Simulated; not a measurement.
## What other settings do to the phonons of CdCl2 (model cell, started as fluorite)

Wanted: the effect of changed and faulty phonon settings on CdCl2 (model cell, started as fluorite).

Main program and level: unnamed code; DFT LDA, scalar-relativistic, plane waves, PAW.

The structure was built from a prototype and need not be the compound's stable phase.

## 1. The starting structure

Symmetry: Fm-3m, No. 225, cubic system. The conventional cell has a = 6.369 Å, b = 6.369 Å, c = 6.369 Å, α = 90.00°, β = 90.00°, γ = 90.00°. Cd has 8 Cl at 2.76 Å nearest. Nearest to Cl lie 4 Cd at 2.76 Å. Farther neighbours and most contacts between anions are not listed.

## 2. Modes at Γ

The cell comes from relaxations at this level that are not shown. The zone centre comes first: it holds the modes that light can see, as far as symmetry allows. The response to a homogeneous field gives the Born charges and the dielectric tensor, and its change with displacement the Raman tensors.

File input.yaml:

```yaml
crystal:
  lattice:
    - [0.0, 3.184284309, 3.184284309]
    - [3.184284309, 0.0, 3.184284309]
    - [3.184284309, 3.184284309, 0.0]
  atoms:
    - { symbol: Cd, position: [0.0, 0.0, 0.0] }
    - { symbol: Cl, position: [0.25, 0.25, 0.25] }
    - { symbol: Cl, position: [0.75, 0.75, 0.75] }
kpoints:
  mp_grid: { grid: [8, 8, 8] }
hamiltonian:
  xc: lda
scf:
  occupations: { method: fixed }
output:
  eigenvalues: true
phonons:
  method: dfpt
  dielectric: true
  rigid_motions: translations
  raman: true
```

The run is started by

```sh
$ dft run input.yaml --threads 4 --pin off --max-ram 7168MiB --backend cpu --events-out ev --progress --plain --runs-dir out
```

Numbers of over 12 decimals in the logs are rounded to 6 here.

Log:

```text
Engine: dft, x86_64-unknown-linux-gnu
Pseudopotentials: kind: paw
Pseudopotential: Cd, paw, valence charge 20, recommended cutoff 420 eV (normal), Cd.paw
Pseudopotential: Cl, paw, valence charge 7, recommended cutoff 420 eV (normal), Cl.paw
Functional definition: SPW92
  exchange = slater_x
  correlation = pw_c
Crystal: 3 atoms, lattice volume = 64.575 Å³
Basis set: ecut = 420 eV, 1243 PW (Γ), exchange–correlation on 64×64×64 points (8 copies of the dense FFT grid, shifted against one another)
Bands: 21, of which v1, the nominal top of the filled ones, is band 17 counted from 1 (16 counted from 0)
Symmetry: 48 space group operations
k-points: 95 of 512 (irreducible under 4 space group operations, time reversal used)
Non-local potential: Cd, projectors of the file, l = 0: 3, l = 1: 2, l = 2: 2, l = 3: 1
Non-local potential: Cl, projectors of the file, l = 0: 2, l = 1: 2, l = 2: 2
PAW form: soft (Blöchl's): semilocal exchange-correlation on the pseudo side does not see the compensation charge
PAW frozen core: Cd, regenerated for the run's functional, and the local potential with it (the file was generated under x = pbe(κ = 0.804, μ = 0.219515), c = pbe(β = 0.066725))
PAW frozen core: Cl, regenerated for the run's functional, and the local potential with it (the file was generated under x = pbe(κ = 0.804, μ = 0.219515), c = pbe(β = 0.066725))
PAW one-centre angular grid: Cd, 590 points (default); XC on 64 Gauss nodes
PAW one-centre angular grid: Cl, 110 points (default); XC on 64 Gauss nodes
Initial density: superposition of atomic densities (neutral atoms: chi_scale 0, normalization atom), corrected by the library's trained network
Initial wavefunctions: pseudopotential atomic-orbital guess
Functional: x = slater, c = lda
SCF iter   1: F=—  HF=-10208.612549 eV  |F-HF|=—  |Δ(HF+E_count)|=         —  Δρ=8.80e-3  dr2=3.99e-2  ethr=1.77e-3  ⟨swp⟩=4.9  Hψ=7438  notcnv=0  defer=152
preconditioner: auto → none  [insulator: Δε(μ)=1.335 eV  Ē_g=12.311 eV  n_scr=14 (ndim 8)  ℏωp=23.6 eV  f_vac=0.090  ε∞_Penn≈4.7]
SCF iter   2: F=—  HF=-10208.599786 eV  |F-HF|=—  |Δ(HF+E_count)|=   1.28e-2  Δρ=3.02e-3  dr2=2.46e-3  ethr=1.17e-4  ⟨swp⟩=2.0  Hψ=3989  notcnv=0  defer=188
SCF iter   3: F=—  HF=-10208.599054 eV  |F-HF|=—  |Δ(HF+E_count)|=   7.32e-4  Δρ=1.10e-3  dr2=3.42e-4  ethr=7.25e-6  ⟨swp⟩=2.0  Hψ=2187  notcnv=0  defer=188
SCF iter   4: F=—  HF=-10208.598956 eV  |F-HF|=—  |Δ(HF+E_count)|=   9.74e-5  Δρ=1.26e-4  dr2=8.36e-6  ethr=1.01e-6  ⟨swp⟩=2.0  Hψ=3234  notcnv=0  defer=28
SCF iter   5: F=—  HF=-10208.598941 eV  |F-HF|=—  |Δ(HF+E_count)|=   1.48e-5  Δρ=3.18e-5  dr2=5.34e-7  ethr=2.46e-8  ⟨swp⟩=2.0  Hψ=3438  notcnv=0  defer=1
SCF iter   6: F=—  HF=-10208.598939 eV  |F-HF|=—  |Δ(HF+E_count)|=   1.87e-6  Δρ=6.05e-6  dr2=8.07e-9  ethr=1.57e-9  ⟨swp⟩=2.1  Hψ=2686  notcnv=0  defer=1
SCF iter   7: F=—  HF=-10208.598939 eV  |F-HF|=—  |Δ(HF+E_count)|=   1.71e-9  Δρ=8.19e-7  dr2=1.54e-10  ethr=2.37e-11  ⟨swp⟩=2.3  Hψ=3072  notcnv=0  defer=1
SCF iter   8: F=-10208.598939 eV  HF=-10208.598939 eV  |F-HF|=0.00e0  |Δ(HF+E_count)|=  3.27e-11  Δρ=5.75e-8  dr2=2.22e-12  ethr=1.00e-12  ⟨swp⟩=7.2  Hψ=10334  notcnv=0
SCF 1 converged in 8 iterations: F = -10208.598939 eV  dr2 = 2.22e-12
  greatest PAW one-centre occupation: 1.000 electrons in one spin orbital (limit 2), on the Cd atom at site 0 (counted from 0), in its partial waves of l = 0
DFPT response loops at Γ: preconditioner auto → none (the input reference at scf.mixing.eps_inf says where Resta's filter doesn't serve); β = 0.50; Broyden in place of MSR1
── the response to a field inside a basis, on 8×8×8 k-points: an SCF that follows is theirs, and a resumed run solves both again ──
Bands: 18, of which v1, the nominal top of the filled ones, is band 17 counted from 1 (16 counted from 0)
k-points: 60
Initial density: handed on by an earlier stage of this run
Initial wavefunctions: pseudopotential atomic-orbital guess (no wavefunctions were taken with the density)
Eigensolver: Dense (60 Hₖ)
SCF iter   1: F=—  HF=-10208.592423 eV  |F-HF|=—  |Δ(HF+E_count)|=         —  Δρ=1.97e-4  dr2=3.74e-6  ethr=1.00e-1
preconditioner: auto → none  [insulator: Δε(μ)=1.579 eV  Ē_g=9.280 eV  n_scr=14 (ndim 8)  ℏωp=23.6 eV  f_vac=0.089  ε∞_Penn≈7.4]
SCF iter   2: F=—  HF=-10208.592423 eV  |F-HF|=—  |Δ(HF+E_count)|=   3.60e-7  Δρ=9.44e-5  dr2=1.01e-6  ethr=1.10e-8
SCF iter   3: F=—  HF=-10208.592424 eV  |F-HF|=—  |Δ(HF+E_count)|=   3.95e-7  Δρ=2.42e-5  dr2=3.04e-7  ethr=2.96e-9
SCF iter   4: F=—  HF=-10208.592424 eV  |F-HF|=—  |Δ(HF+E_count)|=   1.13e-7  Δρ=2.95e-6  dr2=2.38e-9  ethr=8.95e-10
SCF iter   5: F=—  HF=-10208.592424 eV  |F-HF|=—  |Δ(HF+E_count)|=  5.28e-11  Δρ=7.30e-7  dr2=1.38e-10  ethr=7.01e-12
SCF iter   6: F=-10208.592424 eV  HF=-10208.592424 eV  |F-HF|=1.82e-12  |Δ(HF+E_count)|=  9.09e-12  Δρ=1.06e-7  dr2=3.20e-12  ethr=1.00e-12
SCF 1 converged in 6 iterations: F = -10208.592424 eV  dr2 = 3.20e-12
DFPT response loops at Γ: mixed as the last ones told, above
DFPT response loops at Γ: mixed as the last ones told, above
SCF converged after 8 iterations
Free energy (F): -10208.598939 eV
Harris-Foulkes:  -10208.598939 eV  (|F-HF|=0.00e0)
Internal energy: -10208.598939 eV  (E = F + TS)
E sigma→0 (E₀):  -10208.598939 eV
Fermi energy:    6.325396 eV
--- Per-component energies (eV) ---
  E_band       = -512.377868
  E_kinetic    = 828.035206
  E_local      = -4250.906664  (includes V_loc(G=0)·N_el)
  E_nonlocal   = 103.761604
  E_hartree    = 1905.401069
  E_xc         = -386.646133
  E_vxc        = -463.346572  (∫ρ·V_xc dr)
  E_paw        = -5199.675322  (= ΣΔE_a)
  E_vpaw       = -540.723869  (= ΣTr[D̂ρ^β])
  E_aug_tail   = 0.000211  (compensation charges beyond the density's cutoff)
  E_ewald      = -3209.716463
  E_core_change = 1.147552  (= ΣΔE_core)
  E_smearing   = -0.000000  (= −TS)
  E_closure    = 0.000000  (closes the sum)
  Σ components = -10208.598939   (vs F -10208.598939, Δ=0.00e0)
--- Band table (eV; the first three rows and the last of 95) ---
  k-point 0: bands = [... 13 lower, 4.2877, 5.2593, 5.2593, 5.2593, 7.7688, 11.7337, 11.7337, 11.7337]
  k-point 1: bands = [... 13 lower, 4.2244, 4.8976, 5.1859, 5.1859, 8.4195, 11.8277, 12.0001, 12.0001]
  k-point 2: bands = [... 13 lower, 4.0697, 4.3654, 5.0205, 5.0205, 9.4408, 12.3665, 12.7325, 12.7325]
  k-point 94: bands = [... 13 lower, 4.0916, 4.0916, 6.0288, 6.3254, 9.8762, 13.3646, 14.4330, 14.4330]
--- Phonons (Γ-DFPT): 2 representative perturbations + reference, on 95 of 512 k-points (Σ response iterations 6) ---
  k mesh reduced under 4 symmetry operations, with k and −k counted as one. Each operation leaves every solved perturbation unchanged. A smaller set is not considered because the run solves the response to a homogeneous field
  ASR residual: 9.779e-5 → 0.000e0 eV/Å²; symmetrization residual: 1.043e-5 eV/Å²
  ASR residual per site (eV/Å²): 9.78e-5 1.91e-5 1.91e-5
  Γ frequencies (cm⁻¹): 0.00 0.00 0.00 105.06 105.06 105.06 207.20 207.20 207.20
  ε∞ (high-frequency dielectric tensor):
        4.591034    -0.000000     0.000000
       -0.000000     4.591034    -0.000000
        0.000000    -0.000000     4.591034
  ε⁰ (static dielectric tensor: ions relaxed, cell fixed):
       17.046362    -0.000000     0.000000
       -0.000000    17.046362     0.000000
        0.000000     0.000000    17.046362
  ε⁰ − ε∞ (ionic part):
       12.455328    -0.000000     0.000000
       -0.000000    12.455328     0.000000
        0.000000     0.000000    12.455328
  softest optical mode at Γ: 105.06 cm⁻¹; the repairs (sum rule, projections) moved no ω² at Γ by more than (0.98 cm⁻¹)²
  Born effective charges Z* (e; rows j = field, columns β = displacement):
    site 0:
         2.80073    0.00000    0.00000
        -0.00000    2.80073   -0.00000
        -0.00000    0.00000    2.80073
    site 1:
        -1.40036   -0.00000   -0.00000
         0.00000   -1.40036   -0.00000
         0.00000   -0.00000   -1.40036
    site 2:
        -1.40036    0.00000   -0.00000
         0.00000   -1.40036    0.00000
        -0.00000    0.00000   -1.40036
  Z* charge neutrality: 1.378e-3 e pre-enforcement
  solved inside a basis spanned on kpoints, on 8×8×8 k-points transformed towards the longest dipole: ε∞ is read to err by 1.2e-2, Z* by 2.1e-2 e (field_mesh: kpoints solves on kpoints); Z* is corrected for what the basis lacks
  Raman tensors (in the event stream and the table raman_tensors.tsv): an entry may err by 1.6e-3 Å², one of the second-order susceptibility by 1.4e-19 pm/V (basis, points and sum rule); their sum over the sites missed zero by 8.882e-16 Å² ahead of its enforcement
  optical modes at Γ without the LO–TO term, one row a degenerate level:
      ω (cm⁻¹)  modes    IR ((D/Å)²/amu)  static Raman (Å⁴/amu)  depolarisation
        105.06      3            12.4869                 0.0000               —
        207.20      3             0.0000                74.7864           0.750
  optical modes at Γ + LO–TO along q̂ = [1.0000, 0.0000, 0.0000]:
      ω (cm⁻¹)  modes    IR ((D/Å)²/amu)  static Raman (Å⁴/amu)  depolarisation
        105.06      2             8.3246                 0.0000               —
        202.44      1             4.1623                 0.0000               —
        207.20      3             0.0000                74.7864           0.750
  optical modes at Γ + LO–TO along q̂ = [0.0000, 1.0000, 0.0000]:
      ω (cm⁻¹)  modes    IR ((D/Å)²/amu)  static Raman (Å⁴/amu)  depolarisation
        105.06      2             8.3246                 0.0000               —
        202.44      1             4.1623                 0.0000               —
        207.20      3             0.0000                74.7864           0.750
  optical modes at Γ + LO–TO along q̂ = [0.0000, 0.0000, 1.0000]:
      ω (cm⁻¹)  modes    IR ((D/Å)²/amu)  static Raman (Å⁴/amu)  depolarisation
        105.06      2             8.3246                 0.0000               —
        202.44      1             4.1623                 0.0000               —
        207.20      3             0.0000                74.7864           0.750
```

Elapsed: 73 s, on 4 threads of Intel Xeon Platinum 8488C (Sapphire Rapids), shared host; peak memory 1.1 GiB.

The column dr2 measures how far the density is from self-consistency, as an energy; F and HF (Harris–Foulkes) agree once it is small.

This step gave:

```yaml
gap_on_the_k_mesh: 1.443 eV
volume_per_atom: 21.53 Å³
sum_rule_residual_before_enforcement: 9.78e-5 eV/Å²
miss_of_the_charge_sum_rule: 0.001378 e
estimated_error_of_the_dielectric_tensor: 0.01178
estimated_error_of_the_born_charges: 0.02107 e
point_group: m-3m
highest_optical_mode_at_the_zone_centre_no_lo_to_term: 207.2 cm⁻¹
lowest_optical_zone_centre_mode: 105.1 cm⁻¹
mean_high_frequency_dielectric_constant: 4.591
largest_born_charge_third_of_the_trace: 2.801 e
mean_static_dielectric_constant: 17.05
top_of_the_zone_centre_spectrum_with_the_field: 207.2 cm⁻¹
```

Without the LO-TO term. Patterns of degenerate modes are one choice out of their space. The modes at Γ (shares of kinetic energy by element, %):

| mode | frequency (cm⁻¹) | symmetry | Cd % | Cl % |
| --- | --- | --- | --- | --- |
| 1 | 0.0 | acoustic | 61 | 39 |
| 2 | 0.0 | acoustic | 61 | 39 |
| 3 | 0.0 | acoustic | 61 | 39 |
| 4 | 105.1 | T1u | 39 | 61 |
| 5 | 105.1 | T1u | 39 | 61 |
| 6 | 105.1 | T1u | 39 | 61 |
| 7 | 207.2 | T2g | 0 | 100 |
| 8 | 207.2 | T2g | 0 | 100 |
| 9 | 207.2 | T2g | 0 | 100 |

Displacements in mode 6 (105.1 cm⁻¹), the largest set to 1:
```
Cd1  0.00  0.00  0.63
Cl2  0.00  0.00 -1.00
Cl3  0.00  0.00 -1.00
```

Displacements in mode 8 (207.2 cm⁻¹), the largest set to 1:
```
Cd1  0.00  0.00  0.00
Cl2  1.00 -0.23  0.05
Cl3 -1.00  0.23 -0.05
```

Before it was imposed, the acoustic sum rule was missed by 9.8e-5 eV/Å² and the charge sum rule by 0.0014 e. Small misses are needed for a sound result but don't prove that mesh and cutoff are converged. The lowest optical mode is real, 105 cm⁻¹.

## 3. The dispersion

Stability and thermal properties need the whole zone. Linear response on a 4×4×4 q mesh gives force constants as far as a supercell of that size would, and the tensors from the zone-centre run are typed in so that the long-range dipole term is interpolated apart.

input.yaml, the sections that differ from step 2:

```yaml
phonons:
  method: dfpt
  qmesh: [4, 4, 4]
  temperatures: { t_max: 1000, t_step: 50 }
  qpath:
    path:
      - [[0.0, 0.0, 0.0], [0.5, 0.0, 0.5], [0.625, 0.25, 0.625]]
      - [[0.375, 0.375, 0.75], [0.0, 0.0, 0.0], [0.5, 0.5, 0.5], [0.5, 0.25, 0.75], [0.5, 0.0, 0.5]]
    npoints: 10
  non_analytic_term:
    high_frequency_dielectric_tensor: [[4.591, 0.0, 0.0], [0.0, 4.591, 0.0], [0.0, 0.0, 4.591]]
    born_effective_charges:
      - { species: Cd, tensor: [[2.8007, 0.0, 0.0], [0.0, 2.8007, 0.0], [0.0, 0.0, 2.8007]] }
      - { species: Cl, tensor: [[-1.4004, 0.0, 0.0], [0.0, -1.4004, 0.0], [0.0, 0.0, -1.4004]] }
      - { species: Cl, tensor: [[-1.4004, 0.0, 0.0], [0.0, -1.4004, 0.0], [0.0, 0.0, -1.4004]] }
    source: "zone-centre run at this cell"
# crystal, kpoints, hamiltonian, scf, output: as in step 2
```

Log:

```text
Warning: phonons: the dynamical matrix that this run interpolates holds no multipole term above the dipole-dipole one, and a site of this crystal is no centre of inversion, so its interpolated transverse optical and acoustic branches and sound speeds can stay off near Gamma, and the density of states and the thermodynamics with them. What a run solves at a wave vector of phonons.qpoints, Gamma apart, where the deck admits one, is free of this, and under fd what a larger phonons.supercell samples
[...]
Crystal: 3 atoms, lattice volume = 64.575 Å³
Basis set: ecut = 420 eV, 1243 PW (Γ), exchange–correlation on 64×64×64 points (8 copies of the dense FFT grid, shifted against one another)
Bands: 21, of which v1, the nominal top of the filled ones, is band 17 counted from 1 (16 counted from 0)
Symmetry: 48 space group operations
k-points: 29 of 512
[...]
SCF iter   1: F=—  HF=-10208.612535 eV  |F-HF|=—  |Δ(HF+E_count)|=         —  Δρ=8.78e-3  dr2=3.98e-2  ethr=1.77e-3  ⟨swp⟩=4.9  Hψ=2273  notcnv=0  defer=44
[...]
SCF iter   8: F=-10208.598939 eV  HF=-10208.598939 eV  |F-HF|=1.82e-12  |Δ(HF+E_count)|=  1.27e-11  Δρ=7.60e-8  dr2=3.53e-12  ethr=1.00e-12  ⟨swp⟩=5.7  Hψ=3484  notcnv=0
SCF 1 converged in 8 iterations: F = -10208.598939 eV  dr2 = 3.53e-12
[...]
NSCF: frozen V_eff on 29 k-points
[...]
DFPT response loops at q = (0, 0, 0) (fractional): preconditioner auto → none (the input reference at scf.mixing.eps_inf says where Resta's filter doesn't serve); β = 0.50; Broyden in place of MSR1
[...]
SCF converged after 8 iterations
Free energy (F): -10208.598939 eV
[...]
Internal energy: -10208.598939 eV  (E = F + TS)
E sigma→0 (E₀):  -10208.598939 eV
Fermi energy:    6.325396 eV
[...]
--- Band table (eV; the first three rows and the last of 29) ---
  k-point 0: bands = [... 13 lower, 4.2877, 5.2593, 5.2593, 5.2593, 7.7688, 11.7337, 11.7337, 11.7337]
  k-point 1: bands = [... 13 lower, 4.2244, 4.8976, 5.1859, 5.1859, 8.4195, 11.8277, 12.0001, 12.0001]
  k-point 2: bands = [... 13 lower, 4.0697, 4.3654, 5.0205, 5.0205, 9.4408, 12.3665, 12.7325, 12.7325]
  k-point 28: bands = [... 13 lower, 4.0916, 4.0916, 6.0288, 6.3254, 9.8762, 13.3646, 14.4330, 14.4330]
--- Phonons (Γ-DFPT): 2 representative perturbations + reference (Σ response iterations 6) ---
  ASR residual: 1.108e-4 → 0.000e0 eV/Å²; symmetrization residual: 1.363e-5 eV/Å²
  ASR residual per site (eV/Å²): 1.11e-4 2.65e-5 2.65e-5
  Γ frequencies (cm⁻¹): 0.00 0.00 0.00 105.06 105.06 105.06 207.20 207.20 207.20
--- Phonons (arbitrary-q DFPT): 8 irreducible q on the 4×4×4 mesh ---
  q = [0.0000, 0.0000, 0.0000] (star 1, of the zone-centre solve; hermiticity 8.42e-6, symmetrization 2.43e-12): 0.00 0.00 0.00 105.06 105.06 105.06 207.20 207.20 207.20
  q = [0.0000, 0.0000, 0.2500] (star 8, 2 solved perturbations on 288 of 512 k-point pairs; hermiticity 3.62e-6, symmetrization 3.80e-12): 44.88 44.88 68.04 126.49 126.49 186.86 199.39 199.39 210.33
[...]
q = [0.0000, 0.2500, 0.2500] (star 6, 4 solved perturbations in 528 linear systems a pass and spin channel, the states on 164 of 512 k-point pairs; hermiticity 3.45e-6, symmetrization 7.80e-13): -50.86 -50.86 73.16 73.16 110.68 121.15 227.09 227.09 230.50
[...]
sum rule: each row above includes the acoustic sum rule's correction from the zone centre's row sums; it moved no ω² by more than (0.52 cm⁻¹)²
  mesh force constants: q→R imaginary residual 1.08e-17; ASR residual 1.108e-4 → 0.000e0 eV/Å²; symmetrization residual 3.109e-15 eV/Å²
  interpolated dispersion: 63 rows × 9 modes
  density of states and harmonic sums: on the 20×20×20 q-mesh, interpolated from the force constants of a 4×4×4 supercell (with the dipole–dipole term of supplied tensors)
  largest difference from the sums on the solved wave vectors: F 2.18e-2 eV, S 3.11e-5 and C_V 9.59e-6 eV/K
  zero-point energy: 0.068705 eV/cell   skipped modes (ω ≤ 0): 320, of them read as no rigid motion or as one in doubt: 317 (1.232e0 modes/cell left out, lowest -149.42 cm⁻¹)   left out of the sums: 1.37e-1 of the cell's modes: C_V's classical limit lies that fraction below 3 k_B per atom; for a crystal, a wire or a layer, F and S can be off by more, and a phonons.interpolated_qmesh denser along its periods is the remedy for the sampling
```

It took 1.7 min on 4 threads; peak memory 1.7 GiB; 6.6 min of CPU time.

This step gave:

* sum-rule residual before enforcement: 1.11e-4 eV/Å²
* lowest frequency on the path: -149.4 cm⁻¹
* highest frequency on the path or at a solved wavevector: 265.0 cm⁻¹
* lowest mode on the q mesh (acoustic modes at Γ apart): -149.4 cm⁻¹

Frequencies (cm⁻¹) solved at each irreducible wavevector; negative means imaginary. Frequencies by wavevector, by row:

| q in reciprocal lattice units | star | mode 1 | mode 2 | mode 3 | mode 4 | mode 5 | mode 6 | mode 7 | mode 8 | mode 9 |
| --- | --- | --- | --- | --- | --- | --- | --- | --- | --- | --- |
| 0 0 0 | 1 | 0 | 0 | 0 | 105.1 | 105.1 | 105.1 | 207.2 | 207.2 | 207.2 |
| 0 0 0.25 | 8 | 44.9 | 44.9 | 68 | 126.5 | 126.5 | 186.9 | 199.4 | 199.4 | 210.3 |
| 0 0 -0.5 | 4 | 52.2 | 52.2 | 99.6 | 162.9 | 162.9 | 179.1 | 179.1 | 182.1 | 200.7 |
| 0 0.25 0.25 | 6 | -50.9 | -50.9 | 73.2 | 73.2 | 110.7 | 121.2 | 227.1 | 227.1 | 230.5 |
| 0 0.25 -0.5 | 24 | -74.7 | 38 | 62.2 | 68.7 | 79.7 | 117.3 | 225.1 | 226.9 | 247.7 |
| 0 0.25 -0.25 | 12 | -88.5 | 52.6 | 76.3 | 93.8 | 143.8 | 159.4 | 191.4 | 207 | 244.2 |
| 0 -0.5 -0.5 | 3 | -149.4 | -94.6 | -94.6 | 49.7 | 49.7 | 132 | 242.1 | 242.1 | 265 |
| 0.25 -0.5 -0.25 | 6 | -126.9 | -119.4 | 50.4 | 91.5 | 91.5 | 173.6 | 173.6 | 253.2 | 257.1 |

Symmetry leaves 8 wavevectors to solve. The lowest mode among them, the acoustic zeros apart, lies at q = (0, -0.5, -0.5) and is imaginary, 149.4i cm⁻¹, so the energy falls along it.

[end of part 1 of 3]

[Logs are printed without paths, hosts, clocks, repeated set-up lines and the standing remarks that a program may print on its own settings, such as how far it seeks lower states.]

[Hosts, paths, dates, database ids (printed as entryN), source tags and the programs' standing remarks are cut or masked in the printed files.]
